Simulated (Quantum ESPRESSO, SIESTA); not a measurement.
# fcc Rh: electronic free energy of the static lattice less the lowest against volume, fitted and tested on a withheld row

System: fcc Rh, 1 Rh in the cell, space group Fm-3m.

Method: Kohn-Sham DFT, PBEsol, GBRV 1.5 ultrasoft pseudopotentials, plane waves (Quantum ESPRESSO 7.5). Settings shared by all rows: setting pp gbrv-pbesol-1.5, setting xc PBEsol, setting ecut 45, setting ecutrho 270, setting stress on, setting alpha 0.3, setting mix plain, setting width 0.1, setting sym 1, setting ε 1.00e-8, setting k (14, 14, 14), 14×14×14 k-mesh.

Each row is one run; the cell is scaled evenly and the fractional positions agree within 0.0002.

Computed values, one withheld (times on 2 MPI ranks of Arm Neoverse V2, shared host):

| volume (Å³/atom) | electronic free energy of the static lattice less the lowest (meV/atom) | time |
| --- | --- | --- |
| 12.922 | ? | 5 s |
| 13.203 | 8.5 | 4.6 s |
| 13.484 | 0.0 | 4.5 s |
| 13.765 | 2.5 | 4.5 s |
| 14.045 | 14.7 | 4.5 s |
| 14.326 | 35.4 | 4.6 s |
| 14.607 | 63.6 | 4.6 s |
| 14.888 | 98.4 | 4.7 s |
| 15.169 | 139.0 | 4.7 s |

**Question.** What electronic free energy of the static lattice less the lowest should the row at volume = 12.922 Å³/atom hold? Fit a suitable law to the other rows.

**Law.** Energy against volume follows the Birch–Murnaghan form, which is a polynomial in the Eulerian strain: third order, a cubic in t = (V/14.045)^(−2/3) − 1. In symbols, E = c0 + c1 t + c2 t² + c3 t³, with electronic free energy of the static lattice less the lowest in meV/atom.

**Fit.** Least squares on 8 rows gives c0 = 14.678, c1 = -1246.95, c2 = 25503.8 and c3 = 15222.1.

| volume (Å³/atom) | t | computed | fit | computed − fit |
| --- | --- | --- | --- | --- |
| 13.203 | 0.042076 | 8.5 | 8.50 | 0.00 |
| 13.484 | 0.027548 | 0.0 | 0.00 | 0.00 |
| 13.765 | 0.013515 | 2.5 | 2.52 | -0.02 |
| 14.045 | 0 | 14.7 | 14.68 | 0.02 |
| 14.326 | -0.01312 | 35.4 | 35.39 | 0.01 |
| 14.607 | -0.025817 | 63.6 | 63.61 | -0.01 |
| 14.888 | -0.038114 | 98.4 | 98.41 | -0.01 |
| 15.169 | -0.05003 | 139.0 | 138.99 | 0.01 |

The slope vanishes at t = 0.02393, so the minimum lies at V = 14.045 × (1 + t)^(−3/2) = 13.56 Å³/atom. There B = V d²E/dV² = (4/9)(1 + t)² (d²E/dt²) / V = 293 GPa.

**Prediction.** At volume = 12.922 Å³/atom, t = 0.057129, so the law predicts 29.52 meV/atom. The computed value is 29.6 meV/atom, 0.08 above the prediction. The row lies beyond the fitted rows, so this is an extrapolation. The miss is 6.8 times the rms residual of the fit, 0.01.

[Hosts, paths, dates, database ids (printed as entryN), source tags and the programs' standing remarks are cut or masked in the printed files.]
